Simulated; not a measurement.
**Photoemission of Si(111) with SiH2Cl on 25 % of the top atoms and H on the rest**

What would XPS and angle-resolved spectra of Si(111) with SiH2Cl on 25 % of the top atoms and H on the rest look like?

Program: an electronic-structure code. Level of theory: DFT, PBE, plane-wave PAW, default files, scalar-relativistic. Results are calculated unless marked as measured.

Most raw output is cut from this account.

**1. Starting point**

The cell holds 35 atoms: 1 Cl, 9 H and 25 Si. Its edges and angles: a = 7.679 Å, b = 7.679 Å, c = 25.368 Å, α = 90.0°, β = 90.0°, γ = 60.0°. It derives from Si. How the cell was made: terminated face; group: SiH2Cl; share of top atoms: 0.25; rest: H; oxygen in back bonds: 0; lower face: H. Regions: ad, 7 atoms (1 Si, 1 Cl and 5 H); L1, 4 atoms (4 Si); L2, 4 atoms (4 Si); L3, 4 atoms (4 Si); mid, 4 atoms (4 Si); rest, 12 atoms (8 Si and 4 H). Vacuum lies along c.

**2. Relaxation**

The cut or typed positions aren't at rest, and spectra shift with geometry, so the relaxation comes first. 12 atoms are held to stand for the bulk. A dipole correction cancels the field between unlike faces.

Contents of input.yaml:

```yaml
crystal:
  lattice:
    - [7.6791796437, 0.0, 0.0]
    - [3.8395898218, 6.6503646517, 0.0]
    - [0.0, 0.0, 25.3684769138]
  atoms:
    - { symbol: Cl, position: [5.7425e-05, 0.251710412, 0.724066998] }
    - { symbol: H, position: [0.817008284, 4.0703e-05, 0.716694068] }
    - { symbol: H, position: [0.18295153, 0.817008802, 0.716694068] }
    - { symbol: Si, position: [0.0, 0.0, 0.697076808] }
    - { symbol: H, position: [0.5, 0.0, 0.665541608] }
    - { symbol: H, position: [0.0, 0.5, 0.665541608] }
    - { symbol: H, position: [0.5, 0.5, 0.665541608] }
    - { symbol: Si, position: [0.0, 0.0, 0.611537577] }
[... 23 atom lines left out ...]
    - { symbol: H, position: [0.0, 0.0, 0.275933002] }
    - { symbol: H, position: [0.5, 0.0, 0.275933002] }
    - { symbol: H, position: [0.0, 0.5, 0.275933002] }
    - { symbol: H, position: [0.5, 0.5, 0.275933002] }
kpoints:
  mp_grid: { grid: [3, 3, 1] }
scf:
  occupations: { method: fermi_dirac, width: 0.02 }
  n_extra_bands: 25
hamiltonian:
  xc: pbe
  pseudopotentials: { kind: paw }
output:
  forces: true
  write_potential: true
  volumetric_format: []
efield:
  axis: 3
  dipole_correction: true
relax:
  f_tol: 0.03
  max_steps: 70
  constraints: [{ sites: [23, 24, 25, 26, 27, 28, 29, 30, 31, 32, 33, 34] }]
```

On the command line:

```sh
$ dft run input.yaml --threads 4 --pin off --max-ram 11264MiB --backend cpu --events-out ev --progress --plain --runs-dir out
```

The job ended after 3.9 min (4 threads of Arm Neoverse V1, shared host; peak memory 2.4 GiB; 15 min of CPU time).

Step by step:

| step | energy less that of the first step (eV) | largest force component (eV/Å) |
| --- | --- | --- |
| 1 | 0.0000 | 2.9005 |
| 2 | -0.6837 | 1.1299 |
| 3 | -0.8676 | 0.1565 |
| 4 | -0.8916 | 0.0706 |
| 5 | -0.8958 | 0.0416 |
| 6 | -0.9004 | 0.0217 |
| 7 | -0.9010 | 0.1611 |
| 8 | -0.9039 | 0.1057 |
| 9 | -0.9073 | 0.0473 |
| 10 | -0.9092 | 0.1484 |
| 11 | -0.9109 | 0.0688 |
| 12 | -0.9123 | 0.0103 |
| 13 | -0.9123 | 0.0103 |
| 14 | -0.9132 | 0.0582 |
| 15 | -0.9136 | 0.0280 |
| 16 | -0.9136 | 0.0278 |

The atoms that moved most (Å):

| atom | dx | dy | dz | length |
| --- | --- | --- | --- | --- |
| Cl1 | 0.424 | -0.824 | 0.516 | 1.061 |
| H3 | -0.845 | -0.334 | 0.182 | 0.926 |
| H2 | -0.037 | 0.507 | 0.204 | 0.548 |
| Si4 | -0.173 | -0.126 | 0.232 | 0.316 |
| H7 | -0.003 | -0.003 | 0.164 | 0.164 |
| H6 | 0.004 | 0.035 | 0.151 | 0.155 |
| H5 | 0.024 | -0.014 | 0.151 | 0.154 |
| Si8 | 0.001 | -0.001 | 0.052 | 0.052 |

The relaxed structure:

```cif
data_structure
_symmetry_space_group_name_H-M 'P 1'
_symmetry_Int_Tables_number 1
_cell_length_a 7.6792
_cell_length_b 7.6792
_cell_length_c 25.3685
_cell_angle_alpha 90.000
_cell_angle_beta 90.000
_cell_angle_gamma 60.000
_cell_volume 1295.55
loop_
_atom_site_label
_atom_site_type_symbol
_atom_site_fract_x
_atom_site_fract_y
_atom_site_fract_z
_atom_site_occupancy
Cl1 Cl 0.11727 0.12774 0.74441 1
H2 H 0.77406 0.07624 0.72473 1
H3 H 0.09806 0.76680 0.72386 1
Si4 Si 0.98697 0.98105 0.70622 1
H5 H 0.50416 0.99793 0.67151 1
H6 H 0.99787 0.50521 0.67151 1
H7 H 0.49988 0.49954 0.67201 1
Si8 Si 0.00027 0.99984 0.61358 1
Si9 Si 0.50121 0.99962 0.61233 1
Si10 Si 0.99965 0.50138 0.61234 1
Si11 Si 0.49990 0.49979 0.61273 1
Si12 Si 0.83350 0.33334 0.58252 1
Si13 Si 0.33330 0.33329 0.58218 1
Si14 Si 0.83381 0.83386 0.58132 1
Si15 Si 0.33353 0.83330 0.58238 1
Si16 Si 0.83364 0.33290 0.48922 1
Si17 Si 0.33341 0.33334 0.48904 1
Si18 Si 0.83358 0.83356 0.48847 1
Si19 Si 0.33316 0.83340 0.48913 1
Si20 Si 0.16677 0.16663 0.45751 1
Si21 Si 0.66655 0.16703 0.45737 1
Si22 Si 0.16706 0.66648 0.45737 1
Si23 Si 0.66667 0.66639 0.45755 1
Si24 Si 0.16667 0.16667 0.36438 1
Si25 Si 0.66667 0.16667 0.36438 1
Si26 Si 0.16667 0.66667 0.36438 1
Si27 Si 0.66667 0.66667 0.36438 1
Si28 Si 0.00000 0.00000 0.33348 1
Si29 Si 0.50000 0.00000 0.33348 1
Si30 Si 0.00000 0.50000 0.33348 1
Si31 Si 0.50000 0.50000 0.33348 1
H32 H 0.00000 0.00000 0.27593 1
H33 H 0.50000 0.00000 0.27593 1
H34 H 0.00000 0.50000 0.27593 1
H35 H 0.50000 0.50000 0.27593 1
```

Numbers from this step:

- free energy: -17118.1304 eV
- Fermi energy: 0.2022 eV
- symmetry operations: 1
- gap on the k-mesh: 1.128 eV
- ionisation potential, upper face: 5.140 eV
- upper vacuum level less the lowest empty level (Kohn–Sham affinity): 4.011 eV
- ionisation potential, lower face: 4.691 eV

The relaxation ends 26 meV an atom lower, with a largest force component of 0.028 eV/Å on the free atoms.

**3. Layer-resolved bands, DOS and potential**

This is the main run. States are solved along the surface zone's path and weighed by where they lie along the normal, since photoemission sees the top layers. The cell holds 4 small cells, so the bands are unfolded.

Contents of input.yaml:

```yaml
crystal:
  lattice:
    - [7.6791796437, 0.0, 0.0]
    - [3.8395898218, 6.6503646517, 0.0]
    - [0.0, 0.0, 25.3684769138]
  atoms:
    - { symbol: Cl, position: [0.1172730831, 0.1277448735, 0.7444108984] }
    - { symbol: H, position: [0.7740611389, 0.076242032, 0.7247348475] }
    - { symbol: H, position: [0.0980608976, 0.7668041726, 0.7238644413] }
    - { symbol: Si, position: [-0.0130263998, -0.0189488927, 0.7062216989] }
    - { symbol: H, position: [0.5041618236, -0.0020742512, 0.6715094827] }
    - { symbol: H, position: [-0.0021309457, 0.5052077653, 0.6715064315] }
    - { symbol: H, position: [0.4998765163, 0.4995413807, 0.6720060196] }
    - { symbol: Si, position: [0.0002711912, -0.0001602418, 0.6135785936] }
[... 23 atom lines left out ...]
    - { symbol: H, position: [0.0, 0.0, 0.275933002] }
    - { symbol: H, position: [0.5, 0.0, 0.275933002] }
    - { symbol: H, position: [0.0, 0.5, 0.275933002] }
    - { symbol: H, position: [0.5, 0.5, 0.275933002] }
kpoints:
  mp_grid: { grid: [3, 3, 1] }
scf:
  occupations: { method: fermi_dirac, width: 0.02 }
  n_extra_bands: 39
hamiltonian:
  xc: pbe
  pseudopotentials: { kind: paw }
output:
  forces: true
  write_potential: true
  volumetric_format: []
  dos:
    projected:
      site_lists:
        adsorbate: [3, 0, 1, 2, 4, 5, 6]
        layer_1: [7, 8, 9, 10]
        layer_2: [11, 12, 13, 14]
        layer_3: [15, 16, 17, 18]
        middle: [19, 20, 21, 22]
        other_layers: [23, 24, 25, 26, 27, 28, 29, 30, 31, 32, 33, 34]
    de: 0.05
    e_range: [-30, 12]
    method: { smearing: { sigma: 0.12, scheme: gaussian } }
  eigenstates:
    kpoints:
      - [0.33333333, -0.33333333, 0.0]
      - [0.25, -0.375, 0.0]
      - [0.16666667, -0.41666667, 0.0]
      - [0.08333333, -0.45833333, 0.0]
      - [0.0, 0.5, 0.0]
      - [-0.08333333, 0.45833333, 0.0]
      # [... 29 more points ...]
      - [0.25, 0.5, 0.0]
      - [0.29166667, -0.41666667, 0.0]
    e_range: [-8.0, 6.0]
    unfold:
      supercell_matrix: [[2, 0, 0], [0, 2, 0], [0, 0, 1]]
      layers:
        axis: 3
        edges: [0.118257, 0.361459, 0.408551, 0.611793, 0.64279, 0.902084]
efield:
  axis: 3
  dipole_correction: true
```

It took 6 min on 4 threads; peak memory 5 GiB; 24 min of CPU time.

Numbers from this step:

| Item | Value |
| --- | --- |
| Fermi energy | 0.1977 eV |
| zero of energy | valence-band maximum |
| share of occupied states in no projected shell | 0.0118 of the occupied states in the window |

A(k,E), total over k along the path and E. Zero: valence-band maximum.

Values in eV⁻¹, 12 rows by 16 columns, each cell a mean:
```
2.1 2.8 4.0 4.0 3.5 3.6 2.1 2.5 4.7 3.0 2.4 1.9 1.6 1.2 2.7 2.3
0.8 1.5 2.4 3.4 4.2 4.5 5.7 5.5 3.3 2.3 1.6 1.9 2.0 2.7 2.2 0.9
2.5 2.1 1.8 1.9 2.2 3.0 2.9 3.1 2.5 1.9 2.0 1.5 1.2 2.1 2.0 2.5
0.2 0.2 0.2 0.1 0.2 0.2 0.9 0.5 0.4 1.1 1.6 2.2 2.6 1.5 0.7 0.2
0.1 0.1 0.1 0.1 0.1 0.3 1.0 0.6 0.2 0.1 0.2 0.3 0.3 0.1 0.1 0.1
0.1 0.1 0.1 0.4 1.3 3.1 4.6 4.1 2.3 1.2 0.7 0.3 0.2 0.1 0.1 0.1
0.5 1.0 1.1 2.2 3.0 2.9 1.1 1.9 3.1 2.7 2.5 2.6 2.4 1.8 1.0 0.5
2.4 2.2 3.2 2.6 2.4 1.1 0.7 0.7 1.7 2.0 2.0 2.3 2.3 2.7 2.4 2.5
3.0 3.2 2.5 2.2 1.3 0.9 0.9 0.9 1.0 1.8 1.8 1.6 1.8 2.2 3.2 3.0
1.6 1.1 1.2 1.2 0.7 0.6 0.5 0.6 0.6 1.0 1.4 1.0 0.9 0.9 1.0 1.6
0.3 0.9 1.2 1.0 0.9 0.8 0.8 0.8 0.8 0.9 1.2 1.0 0.3 0.2 0.3 0.3
1.7 1.2 1.1 0.9 0.8 0.8 0.8 0.9 0.8 0.8 1.0 1.5 1.8 1.8 1.7 1.7
```
Columns: k along the path (Å⁻¹) from 0 to 2.58; rows upwards: E (eV) from -7.14 to 5.03.

A(k,E), top over k along the path and E. Zero: valence-band maximum.

Ten even steps from '_' (0.01 eV⁻¹) to '@' (0.74 eV⁻¹), each cell a mean:
```
==++++++++++++**%%@@@@@@%%@@@@@@@@%%##**++++++++++******++==
%%##******++****++**##%%@@%%####**++++++========--::--++##%%
------==++********++============--==----========++++++====--
....::::::....::----============--::--::::----------==::....
++==----------------::::..::::::::....::....____..::::--==++
..::::......__________......____........::::::........::::..
____________________________________________........________
____________________________________________________________
____________________________________________________________
____________________________________________________________
______________......::::::::::....__________________________
________........::::::::....::::::::::::......__..__________
....::::..::::--::::............::::....::::::::::::::::::..
======++++++++======++++****++++++++++++++++++++++++++======
####**++++++++++++++++========++++++++++++++======++****####
####**++++++++==++++++++++++++++++====++****##########**####
====++++==------::::::::::::::::::------==++************====
@@@@%%%%%%@@%%%%##################%%@@@@@@@@@@%%%%%%@@@@@@@@
........::::--====++================--::::..................
______....::......______________......::....________________
____..................................................______
________..______________________________....________________
```
Columns: k along the path (Å⁻¹) from 0 to 2.58; rows upwards: E (eV) from -7.14 to 5.03.

A(k,E), middle over k along the path and E. Zero: valence-band maximum.

Ten even steps from '_' (0.02 eV⁻¹) to '@' (3.41 eV⁻¹), each cell a mean:
```
....--++==++----==++::..__....--++::..................--::..
::::::--****##**::::++::....--**++--------::::::..__::--::::
______..--++******##**@@@@@@%%**----::::::::::::--==--::____
__..::........--==++**********++--..::............--++::____
++==------========++**++====++==--::::--::..____::--::::==++
....::..______________::==--....----::::==++====----::::::..
__________________________________..::::::::----==::________
________________________________________..::::::____________
________________________....________________________________
__________________..--++****==::..__________________________
______________::--==**##%%%%**==--::::::____________________
______..::::::--++**++==::--++**++====----------::..________
..::::::....==++------______..----==------==========--::::..
==------==**==::----__________::--::::::----------::::----==
::::--====--..--::______________::--....::::::----++==--::::
::------::::--::..................::::..............------::
====--::....::..__________________....................--====
..________::..______________________..::__________________..
________::........________________......::__________________
____..::....__________________________....::________________
==--::....................................::--==============
............____________________________....................
```
Columns: k along the path (Å⁻¹) from 0 to 2.58; rows upwards: E (eV) from -7.14 to 5.03.

A(k,E), bottom over k along the path and E. Zero: valence-band maximum.

Ten even steps from '0' (0.01 eV⁻¹) to '9' (2.13 eV⁻¹), each cell a mean:
```
112344355521112365332111112321
332344543473335864332111102323
011123445459997422111222233210
001100123443333321110111123100
221112222233233222121000121122
000000000001220012223333211110
000000000000000000111112100000
000000000000000000000000000000
000000000000100000000000000000
000000000124543110000000000000
000000012345445322110000000000
000011123331012323322211100000
011101332210000221122333221110
211134212100000121111111221112
112332131000000012111111123211
444323311111111111222111112444
433321100000000000012223333334
000000000000000000010000000000
000010111111111111101000000000
000111100000000000011100000000
111111111111111111111112222222
000010000000000000001110000000
```
Columns: k along the path (Å⁻¹) from 0 to 2.58; rows upwards: E (eV) from -7.14 to 5.03.

Peaks of A(k,E) at the labelled points: for each region the eleven nearest the zero at most, each over 6 % of that point's highest, less those above the energy where the solved bands run out; weight and spread sum the levels within three half widths or 0.3 eV, so near peaks share levels. Peaks of the spectral function, the first 40 of 128 rows:

| point | weight on | E (eV) | A (1/eV) | weight near the peak | rms spread of levels (eV) |
| --- | --- | --- | --- | --- | --- |
| K | total | -4.76 | 1.252 | 0.553 | 0.112 |
| K | total | -4.36 | 3.648 | 1.375 | 0.095 |
| K | total | -3.9 | 6.605 | 2.08 | 0.066 |
| K | total | -3.6 | 3.703 | 1.068 | 0.059 |
| K | total | -3.12 | 2.208 | 0.973 | 0.105 |
| K | total | -2.92 | 2.559 | 1.228 | 0.132 |
| K | total | -2.28 | 6.466 | 2.105 | 0.044 |
| K | total | 2.4 | 6.769 | 2.953 | 0.095 |
| K | total | 3.44 | 0.766 | 0.244 | 0.093 |
| K | total | 4.38 | 4.18 | 1.897 | 0.105 |
| K | top | -4.56 | 1.066 | 0.564 | 0.146 |
| K | top | -3.6 | 0.856 | 0.323 | 0.073 |
| K | top | -3.1 | 0.495 | 0.245 | 0.101 |
| K | top | -2.82 | 0.9 | 0.383 | 0.093 |
| K | top | -2.28 | 0.304 | 0.138 | 0.104 |
| K | top | -2.12 | 0.328 | 0.152 | 0.125 |
| K | top | -1.04 | 0.07 | 0.019 | 0.033 |
| K | top | 2.4 | 0.758 | 0.324 | 0.094 |
| K | top | 3.44 | 0.255 | 0.097 | 0.095 |
| K | top | 3.78 | 0.309 | 0.187 | 0.183 |
| K | top | 4.38 | 0.837 | 0.408 | 0.118 |
| K | middle | -6.58 | 4.128 | 1.326 | 0.022 |
| K | middle | -4.36 | 2.137 | 0.713 | 0.06 |
| K | middle | -3.92 | 2.525 | 0.765 | 0.049 |
| K | middle | -3.62 | 0.972 | 0.959 | 0.138 |
| K | middle | -3.12 | 0.927 | 0.446 | 0.104 |
| K | middle | -2.92 | 1.121 | 0.489 | 0.118 |
| K | middle | -2.28 | 3.916 | 1.256 | 0.033 |
| K | middle | 2.4 | 3.694 | 1.557 | 0.091 |
| K | middle | 4.4 | 1.343 | 0.594 | 0.099 |
| K | bottom | -6.56 | 1.208 | 0.378 | 0.004 |
| K | bottom | -4.36 | 0.57 | 0.164 | 0.055 |
| K | bottom | -3.9 | 2.129 | 0.657 | 0.049 |
| K | bottom | -3.6 | 1.237 | 0.351 | 0.05 |
| K | bottom | -3.12 | 0.558 | 0.202 | 0.101 |
| K | bottom | -2.94 | 0.399 | 0.211 | 0.112 |
| K | bottom | -2.28 | 1.1 | 0.344 | 0.024 |
| K | bottom | 2.42 | 1.052 | 0.481 | 0.1 |
| K | bottom | 3.44 | 0.177 | 0.057 | 0.092 |
| K | bottom | 4.38 | 1.114 | 0.499 | 0.101 |

The DOS has structure finer than the step of the table below, so its rows give means over 1 eV, whole bins alone (the curve runs from -17.7 to 4.84 eV). Peaks (eV: height): total -6.6: 25.6, -1.7: 25.8, 3.6: 29.3, 4.2: 40.6; Si 3p -2.3: 21.7, -1.7: 23.4, 3.6: 18.2, 4.2: 21.5; Si 3s -9.8: 7.89, -9.5: 8.51, -9.0: 10.5, -6.6: 10.9; H 1s -6.5: 2.02, -4.6: 2.69, -4.0: 3.38, -2.8: 2.54; Cl 3p -4.8: 4.41, -3.7: 2.72, -2.7: 4.06.

DOS against E, zero at the valence-band maximum; means over each step; values in states/eV/cell:

| E (eV) | total | Si 3p | Si 3s | H 1s | Cl 3p | Cl 3s |
| --- | --- | --- | --- | --- | --- | --- |
| -17 | 0 | 0 | 0 | 0 | 0 | 0 |
| -16 | 1.99 | 0.152 | 0.118 | 0.0130 | 0.0180 | 1.69 |
| -15 | 0.00584 | 4.5e-4 | 3.5e-4 | 3.8e-5 | 5.3e-5 | 0.00494 |
| -14 | 0 | 0 | 0 | 0 | 0 | 0 |
| -13 | 0 | 0 | 0 | 0 | 0 | 0 |
| -12 | 0.154 | 0.00773 | 0.141 | 0.00355 | 2.2e-5 | 4.6e-5 |
| -11 | 3.94 | 0.733 | 3.06 | 0.118 | 0.00171 | 0.00276 |
| -10 | 7.19 | 1.81 | 5.04 | 0.273 | 0.0114 | 0.0112 |
| -9 | 9.59 | 2.49 | 6.30 | 0.574 | 0.103 | 0.0530 |
| -8 | 5.78 | 1.57 | 3.34 | 0.632 | 0.132 | 0.0511 |
| -7 | 8.11 | 3.50 | 3.80 | 0.685 | 0.0302 | 0.00674 |
| -6 | 8.75 | 4.31 | 3.47 | 0.811 | 0.0507 | 0.00471 |
| -5 | 6.94 | 2.91 | 1.15 | 1.34 | 1.37 | 0.0404 |
| -4 | 15.2 | 10.4 | 1.16 | 2.40 | 1.07 | 0.00183 |
| -3 | 18.1 | 13.4 | 0.843 | 1.53 | 2.05 | 9.3e-4 |
| -2 | 19.5 | 17.5 | 0.691 | 0.663 | 0.458 | 6.8e-4 |
| -1 | 8.91 | 8.19 | 0.123 | 0.364 | 0.0812 | 2.6e-4 |
| 0 | 1.83 | 1.78 | 1.1e-4 | 0.00106 | 5.9e-4 | 3.9e-5 |
| 1 | 2.05 | 1.16 | 0.567 | 0.0411 | 0.00232 | 3.7e-4 |
| 2 | 11.5 | 6.24 | 3.08 | 0.389 | 0.0496 | 0.0107 |
| 3 | 19.3 | 11.1 | 3.39 | 0.953 | 0.130 | 0.0340 |
| 4 | 27.2 | 15.0 | 3.09 | 1.25 | 0.107 | 0.0297 |

(Continued in part 2 of 2.)

[Logs are printed without paths, hosts, clocks, repeated set-up lines and the standing remarks that a program may print on its own settings, such as how far it seeks lower states.]

[Hosts, paths, dates, database ids (printed as entryN), source tags and the programs' standing remarks are cut or masked in the printed files.]

[Maps of the electrostatic potential energy from the program leave out the sawtooth potential of an applied field or a dipole correction, so their vacuum need not be flat; work functions include it.]
